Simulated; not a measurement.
# Simulated STM of W(100)-(2x1)-Cl, hollow site

Aim: Tersoff-Hamann images and vacuum spectra of W(100)-(2x1)-Cl, hollow site.

Main program and level: unnamed code; plane-wave DFT, r2SCAN, built-in PAW, in the first sound run; inputs show where later runs differ.

Most raw output is cut from this account.

**1. The structure**

The cell holds 11 atoms: 10 W and 1 Cl. Its edges and angles: a = 6.320 Å, b = 3.160 Å, c = 24.822 Å, α = 90.0°, β = 90.0°, γ = 90.0°. Vacuum lies along c.

**2. Relaxing the slab**

The structure is relaxed first, because levels and dipoles at a surface follow the positions of the outer atoms.

input.yaml

```yaml
crystal:
  lattice:
    - [6.32, 0.0, 0.0]
    - [0.0, 3.16, 0.0]
    - [0.0, 0.0, 24.8218601799]
  atoms:
    - { symbol: W, position: [0.0, 0.0, 0.3424400886] }
    - { symbol: W, position: [0.5, 0.0, 0.3424400886] }
    - { symbol: W, position: [0.25, 0.5, 0.406093658] }
    - { symbol: W, position: [0.75, 0.5, 0.406093658] }
    - { symbol: W, position: [0.0, 0.0, 0.4697472275] }
    - { symbol: W, position: [0.5, 0.0, 0.4697472275] }
    - { symbol: W, position: [0.25, 0.5, 0.5334007969] }
    - { symbol: W, position: [0.75, 0.5, 0.5334007969] }
    - { symbol: W, position: [0.0, 0.0, 0.5970543663] }
    - { symbol: W, position: [0.5, 0.0, 0.5970543663] }
    - { symbol: Cl, position: [0.25, 0.5, 0.6575599114] }
kpoints:
  mp_grid: { grid: [5, 9, 1] }
hamiltonian:
  xc: r2scan
scf:
  occupations: { method: fermi_dirac, width: 0.1 }
  convergence: { dr2_threshold: 1.0e-08 }
efield:
  axis: 3
  dipole_correction: true
  ramp_position: 0.97
  ramp_width: 0.06
relax:
  f_tol: 0.015
  max_steps: 90
  constraints: [{ sites: [0, 1, 2, 3] }]
output:
  write_potential: true
  write_density: true
  volumetric_format: npy
```

Command:

```sh
$ dft run input.yaml --threads 4 --pin off --max-ram 12288MiB --backend cpu --events-out ev --progress --plain --runs-dir out
```

The job ended after 5.5 min (4 threads of Arm Neoverse V1, shared host; peak memory 2.5 GiB; 22 min of CPU time).

This run has no spin polarisation although its electron count is odd.

Relaxation path:

```
step  energy less that of the first step (eV)  largest force component (eV/Å)
   1                                   0.0000                          1.3608
   2                                  -0.4260                          1.0095
   3                                  -0.5761                          0.5730
   4                                  -0.6061                          0.2506
   5                                  -0.6080                          0.2912
   6                                  -0.6132                          0.0203
   7                                  -0.6132                          0.0030
```

Forces are held to the 4 operations that the run works with; a distortion that breaks them can't arise in this run.

The atoms that moved most (Å):

| atom | dx | dy | dz | length |
| --- | --- | --- | --- | --- |
| W10 | -0.207 | 0.000 | -0.078 | 0.221 |
| W9 | 0.207 | 0.000 | -0.078 | 0.221 |
| Cl11 | 0.000 | 0.000 | 0.214 | 0.214 |
| W8 | 0.000 | 0.000 | 0.095 | 0.095 |
| W7 | 0.000 | 0.000 | -0.093 | 0.093 |
| W5 | -0.033 | 0.000 | -0.009 | 0.034 |
| W6 | 0.033 | 0.000 | -0.009 | 0.034 |

Numbers from this step:

```
energy at zero smearing        : -105048.1103 eV
work function, upper face      : 4.354 eV
work function, lower face      : 4.200 eV
dipole along the normal        : -0.01697 e·Å
step between the vacuum levels : 0.1538 eV
```

The relaxation took 7 steps and lowered the energy by 0.61 eV; the largest force on the free atoms ends at 0.0030 eV/Å.

The work function of the upper face is 4.35 eV.

**3. Images and spectra**

This step: plane-wave DFT, r2SCAN, built-in PAW; Tersoff-Hamann images.

In the Tersoff-Hamann model the current follows the density of the states between the Fermi level and the bias, at the tip's place. That density is a faint tail, so the mesh is dense, empty bands are added and converged tightly, and narrow windows give the spectrum.

input.yaml

```yaml
crystal:
  lattice:
    - [6.32, 0.0, 0.0]
    - [0.0, 3.16, 0.0]
    - [0.0, 0.0, 24.8218601799]
  atoms:
    - { symbol: W, position: [0.0, 0.0, 0.3424400886] }
    - { symbol: W, position: [0.5, 0.0, 0.3424400886] }
    - { symbol: W, position: [0.25, 0.5, 0.406093658] }
    - { symbol: W, position: [0.75, 0.5, 0.406093658] }
    - { symbol: W, position: [-0.0052530428, 0.0, 0.4693712053] }
    - { symbol: W, position: [0.5052530428, 0.0, 0.4693712053] }
    - { symbol: W, position: [0.25, 0.5, 0.529636512] }
    - { symbol: W, position: [0.75, 0.5, 0.5372428088] }
    - { symbol: W, position: [0.0327479625, 0.0, 0.5939270316] }
    - { symbol: W, position: [0.4672520375, 0.0, 0.5939270316] }
    - { symbol: Cl, position: [0.25, 0.5, 0.6661916935] }
kpoints:
  mp_grid: { grid: [10, 20, 1] }
hamiltonian:
  xc: r2scan
scf:
  occupations: { method: fermi_dirac, width: 0.05 }
  convergence: { dr2_threshold: 1.0e-09 }
  n_extra_bands: 23
efield:
  axis: 3
  dipole_correction: true
  ramp_position: 0.97
  ramp_width: 0.06
output:
  band_densities:
    - { e_range: [-0.2, 0] }
    - { e_range: [-0.7, 0] }
    - { e_range: [-1.5, 0] }
    - { e_range: [0, 0.2] }
    - { e_range: [0, 0.7] }
    - { e_range: [0, 1.5] }
    - { e_range: [-2.0, -1.8] }
    - { e_range: [-1.8, -1.6] }
    - { e_range: [-1.6, -1.4] }
    - { e_range: [-1.4, -1.2] }
    - { e_range: [-1.2, -1.0] }
    - { e_range: [-1.0, -0.8] }
    - { e_range: [-0.8, -0.6] }
    - { e_range: [-0.6, -0.4] }
    - { e_range: [-0.4, -0.2] }
    - { e_range: [0.2, 0.4] }
    - { e_range: [0.4, 0.6] }
    - { e_range: [0.6, 0.8] }
    - { e_range: [0.8, 1.0] }
    - { e_range: [1.0, 1.2] }
    - { e_range: [1.2, 1.4] }
    - { e_range: [1.4, 1.6] }
    - { e_range: [1.6, 1.8] }
    - { e_range: [1.8, 2.0] }
  band_residual_tolerance: 0.0001
  dos: { projected: true, e_range: [-5, 4] }
  write_potential: true
  write_density: true
  volumetric_format: npy
```

Wall time 5.1 min (4 threads); peak memory 4.9 GiB.

This step gave:

| Quantity | Value |
| --- | --- |
| energy at zero smearing | -105048.1072 eV |
| work function, upper face | 4.350 eV |
| work function, lower face | 4.187 eV |
| dipole along the normal | -0.01795 e·Å |
| decay constant at -0.2 V | 1.262 Å⁻¹ |
| decay constant at -0.7 V | 1.248 Å⁻¹ |
| decay constant at -1.5 V | 1.277 Å⁻¹ |
| decay constant at +0.2 V | 1.225 Å⁻¹ |
| decay constant at +0.7 V | 1.218 Å⁻¹ |
| decay constant at +1.5 V | 1.170 Å⁻¹ |
| step between the vacuum levels | 0.1627 eV |

Tip height over the top atom over a1 and a2. Constant current at the density 3.288e-07 e/Å^3, sample bias +1.5 V.

Ten even steps from '_' (4.82 Å) to '@' (5.17 Å):
```
==++**####%%%%%%####**++==--::....______....::--
==++**####%%%%%%####**++==--::....______....::--
==++**####%%%%%%####**++==--::....______....::--
==++**##%%%%%%%%%%##**++==--::....______....::--
==++**##%%%%%%%%%%##**++==--::....______....::--
==++**##%%@@@@@@%%##**++==--::..__________..::--
==++##%%%%@@@@@@%%%%##++==--::..__________..::--
==**##%%%%@@@@@@%%%%##**==--::..__________..::--
==**##%%@@@@@@@@@@%%##**==--::..__________..::--
==**##%%@@@@@@@@@@%%##**==--::..__________..::--
==**##%%@@@@@@@@@@%%##**==--::..__________..::--
++**##%%@@@@@@@@@@%%##**++--::..__________..::--
==**##%%@@@@@@@@@@%%##**==--::..__________..::--
==**##%%@@@@@@@@@@%%##**==--::..__________..::--
==**##%%@@@@@@@@@@%%##**==--::..__________..::--
==**##%%%%@@@@@@%%%%##**==--::..__________..::--
==++##%%%%@@@@@@%%%%##++==--::..__________..::--
==++**##%%@@@@@@%%##**++==--::..__________..::--
==++**##%%%%%%%%%%##**++==--::....______....::--
==++**##%%%%%%%%%%##**++==--::....______....::--
==++**####%%%%%%####**++==--::....______....::--
==++**####%%%%%%####**++==--::....______....::--
==++**####%%%%%%####**++==--::....______....::--
==++**####%%%%%%####**++==--::....______....::--
```
Columns: a1 from 0 to 0.958; rows upwards: a2 from 0 to 0.958.

Tip height over the top atom over a1 and a2. Constant current at the density 3.256e-06 e/Å^3, sample bias -0.2 V.

Ten even steps from '_' (2.93 Å) to '@' (3.10 Å):
```
..______..::::::..______..::--++**######**++--::
..______..::::::..______..::--++**######**++--::
..____..::------::..____..::--++**######**++--::
..__....--======--....__..::--==****##****==--::
..__..::==++++++==::..__....--==++******++==--..
......--==******==--........--==++******++==--..
....::==++######++==::......::==++******++==::..
....::==**##%%##**==::......::==++++**++++==::..
....--++##%%@@%%##++--......::--==++**++==--::..
....--++##@@@@@@##++--......::--==++++++==--::..
....--**%%@@@@@@%%**--......::--==++++++==--::..
..::--**%%@@@@@@%%**--::....::--==++++++==--::..
....--**%%@@@@@@%%**--......::--==++++++==--::..
....--++##@@@@@@##++--......::--==++++++==--::..
....--++##%%@@%%##++--......::--==++**++==--::..
....::==**##%%##**==::......::==++++**++++==::..
....::==++######++==::......::==++******++==::..
......--==******==--........--==++******++==--..
..__..::==++++++==::..__....--==++******++==--..
..__....--======--....__..::--==****##****==--::
..____..::------::..____..::--++**######**++--::
..______..::::::..______..::--++**######**++--::
..______..::::::..______..::--++**######**++--::
..______....::....______..::--++**######**++--::
```
Columns: a1 from 0 to 0.958; rows upwards: a2 from 0 to 0.958.

Tip height over the top atom over a1 and a2. Constant current at the density 8.139e-08 e/Å^3, sample bias -0.7 V.

Ten even steps from '_' (4.984 Å) to '@' (5.020 Å):
```
..::--++##@@@@@@##++--::....::--++******++--::..
..::--++##@@@@@@##++--::....::--++******++--::..
..::--++##@@@@@@##++--::....::--++******++--::..
....--++##@@@@@@##++--......::--++++**++++--::..
....--++##@@@@@@##++--........--==++**++==--....
__..--++##@@@@@@##++--..____..--==++++++==--..__
__..--++##@@@@@@##++--..____..::==++++++==::..__
__..--++##@@@@@@##++--..____..::==++++++==::..__
__..--++##@@@@@@##++--..____..::--++++++--::..__
__..--++##@@@@@@##++--..____..::--==++==--::..__
__..--++##@@@@@@##++--..______::--==++==--::____
__..--++##@@@@@@##++--..______::--==++==--::____
__..--++##@@@@@@##++--..______::--==++==--::____
__..--++##@@@@@@##++--..____..::--==++==--::..__
__..--++##@@@@@@##++--..____..::--++++++--::..__
__..--++##@@@@@@##++--..____..::==++++++==::..__
__..--++##@@@@@@##++--..____..::==++++++==::..__
__..--++##@@@@@@##++--..____..--==++++++==--..__
....--++##@@@@@@##++--........--==++**++==--....
....--++##@@@@@@##++--......::--++++**++++--::..
..::--++##@@@@@@##++--::....::--++******++--::..
..::--++##@@@@@@##++--::....::--++******++--::..
..::--++##@@@@@@##++--::....::--++******++--::..
..::--++##@@@@@@##++--::....::--++******++--::..
```
Columns: a1 from 0 to 0.958; rows upwards: a2 from 0 to 0.958.

Tip height over the top atom over a1 and a2. Constant current at the density 1.161e-07 e/Å^3, sample bias -1.5 V.

Ten even steps from '0' (4.92 Å) to '9' (5.09 Å):
```
356789998765321000000012
356789998765321000000012
356789998765321000000012
356799999765321000000012
356799999765321000000012
346799999764321000000012
346799999764321000000012
346799999764321000000012
346799999764321000000012
346799999764321000000012
346799999764321000000012
346799999764321000000012
346799999764321000000012
346799999764321000000012
346799999764321000000012
346799999764321000000012
346799999764321000000012
346799999764321000000012
356799999765321000000012
356799999765321000000012
356789998765321000000012
356789998765321000000012
356789998765321000000012
356789998765321000000012
```
Columns: a1 from 0 to 0.958; rows upwards: a2 from 0 to 0.958.

Density over a1 and a2. Constant height 5 Å over the top atom, sample bias +0.2 V.

Values in units of 1e-8 e/Å³, 12 rows by 16 columns, each cell a mean:
```
2.2 1.9 1.8 1.7 1.7 1.7 1.8 2.0 2.3 2.6 3.0 3.2 3.2 3.1 2.8 2.5
2.2 1.9 1.8 1.7 1.7 1.7 1.8 2.0 2.3 2.6 3.0 3.2 3.2 3.1 2.8 2.5
2.2 1.9 1.8 1.7 1.7 1.7 1.8 2.0 2.3 2.6 2.9 3.1 3.2 3.1 2.8 2.5
2.1 1.9 1.8 1.7 1.7 1.7 1.8 2.0 2.3 2.6 2.9 3.1 3.2 3.1 2.8 2.5
2.1 1.9 1.8 1.7 1.7 1.7 1.8 2.0 2.3 2.6 2.9 3.1 3.2 3.1 2.8 2.5
2.1 1.9 1.8 1.7 1.7 1.7 1.8 2.0 2.3 2.6 2.9 3.1 3.2 3.1 2.8 2.5
2.1 1.9 1.8 1.7 1.7 1.7 1.8 2.0 2.3 2.6 2.9 3.1 3.2 3.1 2.8 2.5
2.1 1.9 1.8 1.7 1.7 1.7 1.8 2.0 2.3 2.6 2.9 3.1 3.2 3.1 2.8 2.5
2.2 1.9 1.8 1.7 1.7 1.7 1.8 2.0 2.3 2.6 2.9 3.1 3.2 3.1 2.8 2.5
2.2 1.9 1.8 1.7 1.7 1.7 1.8 2.0 2.3 2.6 2.9 3.1 3.2 3.1 2.8 2.5
2.2 1.9 1.8 1.7 1.7 1.7 1.8 2.0 2.3 2.6 3.0 3.2 3.2 3.1 2.8 2.5
2.2 1.9 1.8 1.7 1.7 1.7 1.8 2.0 2.3 2.6 3.0 3.2 3.2 3.1 2.8 2.5
```
Columns: a1 from 0 to 0.958; rows upwards: a2 from 0 to 0.958.

The local density of states 4 A over the top atom by energy, zero at the Fermi level; values in e/(Å³ eV):

| energy (eV) | mean over the cell | over Cl (atom 11) | over W (atom 9) |
| --- | --- | --- | --- |
| -1.90 | 3.4e-7 | 9.3e-7 | 2.3e-7 |
| -1.70 | 6.0e-7 | 1.6e-6 | 3.9e-7 |
| -1.50 | 6.8e-7 | 1.7e-6 | 4.9e-7 |
| -1.30 | 6.1e-7 | 1.4e-6 | 4.7e-7 |
| -1.10 | 4.8e-7 | 1.0e-6 | 4.0e-7 |
| -0.90 | 7.5e-7 | 1.4e-6 | 6.7e-7 |
| -0.70 | 7.7e-7 | 1.0e-6 | 7.4e-7 |
| -0.50 | 1.7e-6 | 1.9e-6 | 1.7e-6 |
| -0.30 | 1.5e-6 | 2.0e-6 | 1.4e-6 |
| -0.10 | 1.3e-6 | 1.3e-6 | 1.2e-6 |
| 0.10 | 1.3e-6 | 1.0e-6 | 1.2e-6 |
| 0.30 | 1.4e-6 | 2.4e-6 | 1.2e-6 |
| 0.50 | 1.8e-6 | 3.0e-6 | 1.6e-6 |
| 0.70 | 1.9e-6 | 3.5e-6 | 1.7e-6 |
| 0.90 | 3.7e-6 | 6.7e-6 | 3.2e-6 |
| 1.10 | 1.6e-6 | 2.8e-6 | 1.3e-6 |
| 1.30 | 2.5e-6 | 4.9e-6 | 2.1e-6 |
| 1.50 | 4.6e-6 | 8.8e-6 | 4.3e-6 |
| 1.70 | 5.1e-6 | 6.9e-6 | 5.0e-6 |
| 1.90 | 1.5e-5 | 1.8e-5 | 1.5e-5 |

States from -1.5 to 0 eV. Planar mean of the window's density against height over the top atom:

```csv
height over the top atom (Å),planar mean of the window's density (e/Å³)
1.50,8.9e-4
1.75,4.7e-4
2.00,2.5e-4
2.25,1.3e-4
2.50,6.9e-5
2.75,3.6e-5
3.00,1.9e-5
3.25,1.0e-5
3.50,5.3e-6
3.75,2.8e-6
4.00,1.5e-6
4.25,7.8e-7
4.50,4.1e-7
4.75,2.2e-7
5.00,1.2e-7
5.25,6.2e-8
5.50,3.3e-8
5.75,1.8e-8
6.00,9.5e-9
6.25,5.1e-9
6.50,2.9e-9
6.75,1.7e-9
```

Projected DOS per atom over height of the atomic layer and energy from the Fermi level. Layers: W2 W2 W2 W2 W2 Cl from below.

Values in states/eV, 22 rows by 6 columns, each cell a mean:
```
0.91 1.79 1.37 1.49 0.94 0.07
0.95 1.30 1.48 1.47 1.66 0.20
0.65 1.06 1.24 1.36 1.57 0.34
0.78 0.92 1.06 1.21 1.19 0.19
1.60 1.13 1.08 1.03 0.97 0.14
1.54 0.96 0.95 0.74 1.05 0.12
1.18 0.54 0.76 0.36 0.88 0.09
1.11 0.50 0.81 0.43 1.15 0.12
1.34 0.37 0.49 0.28 1.12 0.09
2.07 0.31 0.44 0.24 0.92 0.06
1.99 0.65 0.33 0.67 1.16 0.12
1.06 0.46 0.28 0.60 1.10 0.16
1.00 0.70 0.66 0.70 1.13 0.13
1.15 0.90 1.02 0.86 1.31 0.17
1.08 0.93 1.02 0.86 0.96 0.15
1.54 1.17 1.32 1.14 1.36 0.23
1.13 1.38 1.10 1.40 1.01 0.24
0.88 1.58 1.37 1.63 0.87 0.22
0.38 0.78 0.71 0.90 0.66 0.42
0.63 1.17 0.97 1.20 0.82 0.46
1.26 1.22 0.97 0.81 0.71 1.03
0.30 0.56 0.77 0.55 0.22 0.49
```
Columns: height of the atomic layer (Å) from 8.5 to 16.5 (not evenly spaced); rows upwards: energy from the Fermi level (eV) from -4.97 to 3.64.

Band density in the ca plane at fractional y = 0.500, with atoms of W and Cl within 0.2 Å of it.

Values in units of 1e-2 Å⁻³, 9 rows by 16 columns, each cell a mean:
```
1.4 0.7 0.3 0.4 0.4 0.3 0.2 0.5 0.3 0.1 0.0 0.0 0.0 0.0 0.0 0.0
0.4 0.5 0.9 0.5 0.2 0.6 0.5 0.3 0.2 0.1 0.0 0.0 0.0 0.0 0.0 0.0
0.3 0.4 1.0 0.5 0.2 0.6 0.5 0.3 0.2 0.1 0.0 0.0 0.0 0.0 0.0 0.0
1.2 0.7 0.4 0.4 0.4 0.4 0.3 0.4 0.2 0.1 0.0 0.0 0.0 0.0 0.0 0.0
1.8 0.6 0.2 0.4 0.3 0.1 0.2 0.8 0.2 0.1 0.0 0.0 0.0 0.0 0.0 0.0
0.9 0.7 0.7 0.5 0.3 0.3 0.4 0.5 0.2 0.2 0.0 0.0 0.0 0.0 0.0 0.0
0.2 0.3 1.0 0.5 0.3 0.8 0.5 0.2 0.3 0.4 0.1 0.0 0.0 0.0 0.0 0.0
0.6 0.6 0.9 0.5 0.3 0.5 0.4 0.4 0.2 0.3 0.0 0.0 0.0 0.0 0.0 0.0
1.7 0.7 0.3 0.4 0.3 0.1 0.2 0.8 0.2 0.1 0.0 0.0 0.0 0.0 0.0 0.0
```
Columns run along c (16.0 Å, from fractional 0.31 to 0.95 of the cell), rows up along a (6.3 Å). Atoms in or near the plane, at fractional coordinates: W at (0.41, 0.25), W at (0.41, 0.75), W at (0.53, 0.25), W at (0.54, 0.75), Cl at (0.67, 0.25).

(Continued in part 2 of 2.)

[Logs are printed without paths, hosts, clocks, repeated set-up lines and the standing remarks that a program may print on its own settings, such as how far it seeks lower states.]

[Hosts, paths, dates, database ids (printed as entryN), source tags and the programs' standing remarks are cut or masked in the printed files.]
